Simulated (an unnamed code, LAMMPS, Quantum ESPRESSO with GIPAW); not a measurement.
# Si5Al4Li14O23: predicting 17O parameters site by site

The model is an aluminosilicate glass of 46 atoms, Si5Al4Li14O23, relaxed by DFT.

```
atom       surroundings    further  mean bond (Å)  bridge angle (°)
 O24   bridging Al-O-Al  near 2 Li          1.783               115
 O25   bridging Al-O-Si  near 1 Li          1.709               138
 O26   bridging Al-O-Si  near 1 Li          1.722               137
 O27  non-bridging Al-O  near 4 Li          1.762                 -
 O28   bridging Al-O-Si  near 2 Li          1.737               126
 O29   bridging Al-O-Si  near 2 Li          1.728               121
 O30  non-bridging Al-O  near 4 Li          1.738                 -
 O31   bridging Al-O-Al  near 3 Li          1.757               143
 O32   bridging Al-O-Si  near 2 Li          1.735               121
 O33  non-bridging Si-O  near 4 Li          1.620                 -
 O34  non-bridging Al-O  near 3 Li          1.726                 -
 O35   bridging Al-O-Si  near 2 Li          1.708               149
 O36   bridging Si-O-Si  near 2 Li          1.679               130
 O37  non-bridging Si-O  near 3 Li          1.606                 -
 O38  non-bridging Si-O  near 3 Li          1.617                 -
 O39  non-bridging Si-O  near 3 Li          1.642                 -
 O40  non-bridging Si-O  near 4 Li          1.647                 -
 O41  non-bridging Si-O  near 3 Li          1.619                 -
 O42   bridging Al-O-Si  near 2 Li          1.728               124
 O43   bridging Al-O-Si  near 2 Li          1.724               125
 O44  non-bridging Si-O  near 3 Li          1.632                 -
 O45   bridging Al-O-Si  near 2 Li          1.741               157
 O46   bridging Si-O-Si  near 2 Li          1.669               162
```

Estimate the calculated NMR parameters of the sites listed (PBE; shieldings by GIPAW, field gradients by a separate PAW run).

To turn shieldings into shifts, lines fitted to measured solids are used. 17O: δ = (263.5 − σ) / 1.182, zero at liquid water, fitted to 7 measured sites in Al2O3, Li2SO4·H2O, MgO, Na2Si2O5 and SiO2, with a scatter of 5.0 ppm (standard error over the points kept). Those crystals were relaxed in atoms and cell by the unnamed code on the PAW set used for this model (soft_1). The σ that goes into the line is σ_iso plus the shape term of a spherical sample, 7.7 ppm here.

σ_iso holds no macroscopic shape term. C_Q is for 17O.

| atom | σ_iso (ppm) | δ_iso (ppm) | C_Q (MHz) | η_Q |
| --- | --- | --- | --- | --- |
| O24 | 219.8 | 30.5 | -2.15 | 0.62 |
| O25 | 195.3 | 51.2 | -4.74 | 0.47 |
| O26 | 193.8 | 52.4 | -4.06 | 0.53 |
| O27 | 205.2 | 42.8 | -1.94 | 0.61 |
| O28 | 191.3 | 54.6 | -3.69 | 0.29 |
| O29 | 183.3 | 61.4 | -3.02 | 0.69 |
| O30 | 209.0 | 39.5 | -0.83 | 0.55 |
| O31 | 221.4 | 29.0 | -2.66 | 0.05 |
| O32 | 197.9 | 48.9 | -3.79 | 0.54 |
| O33 | 195.1 | 51.3 | -3.14 | 0.31 |
| O34 | 193.5 | 52.7 | -1.62 | 0.91 |
| O35 | 210.7 | 38.1 | -4.57 | 0.29 |
| O36 | 179.5 | 64.6 | -5.16 | 0.61 |
| O37 | 182.2 | 62.3 | -3.31 | 0.23 |
| O38 | 194.8 | 51.6 | -3.27 | 0.16 |
| O39 | 188.7 | 56.7 | -3.20 | 0.18 |
| O40 | 188.3 | 57.1 | -3.13 | 0.24 |
| O41 | 194.5 | 51.9 | -3.39 | 0.12 |
| O42 | 182.6 | 61.9 | -4.34 | 0.21 |
| O43 | 192.8 | 53.2 | -3.73 | 0.19 |
| O44 | 187.2 | 58.0 | -3.09 | 0.18 |
| O45 | 208.7 | 39.8 | -4.60 | 0.16 |
| O46 | 192.1 | 53.8 | -6.24 | 0.14 |

Non-bridging oxygens have smaller couplings than bridging ones (mean P_Q 2.7 against 4.2 MHz), as their bonds to the modifiers are more ionic. Al-O-Si bridges have a mean P_Q of 4.2 MHz and Si-O-Si bridges 5.9 MHz, the drop that parts them in ¹⁷O MQMAS. Over the 9 sites of class bridging Al-O-Si, δ_iso falls with the mean bridging angle, by 0.51 ppm for each degree (correlation -0.82). The shares of structural units belong to this one small cell, cooled at 20 K/ps, and are not those of a real glass. Non-bridging oxygen on aluminium is rare in real glasses unless modifiers are in large excess, and a fast quench makes more of it. In tests on four oxide crystals this set-up gave field gradients 4 to 9 % above those of a second PAW code at oxygen, and 6 % below at Al in corundum. The response used a single k-point, (¼, ¼, ¼). In tests on three oxide cells of about 25 atoms that left errors of 1 to 3.5 ppm on Si and Al, under 1 ppm on B, Li and H and 5 to 12 ppm on O (r.m.s., against a shifted 2×2×2 mesh); other nuclei were not tested. Spans missed by up to 10 ppm on Si and Al and by tens of ppm on O, so none are given for anions. The reference line of 17O has a scatter of 5.0 ppm.

Measured cost of this study's runs, whether or not they are used above (PBE, Li14Al4Si5O23, 46 atoms), on shared hosts:

| program | run | k-mesh | cutoff | hardware | wall time |
| --- | --- | --- | --- | --- | --- |
| unnamed code | SCF and fields at the nuclei | 2×2×2 | 420 eV | 4 threads of Arm Neoverse V2 | 16 s |

Each time is that of one step. Some steps read the files of earlier runs, which need not all be listed here.

[Logs are printed without paths, hosts, clocks, repeated set-up lines and the standing remarks that a program may print on its own settings, such as how far it seeks lower states.]

[Hosts, paths, dates, database ids (printed as entryN), source tags and the programs' standing remarks are cut or masked in the printed files.]

[Where a shifted k mesh is named, it is that of the shielding runs; field gradients and relaxations by the unnamed code can have run on the unshifted mesh.]

[This study's Quantum ESPRESSO runs used a patched development version (8.0dev).]
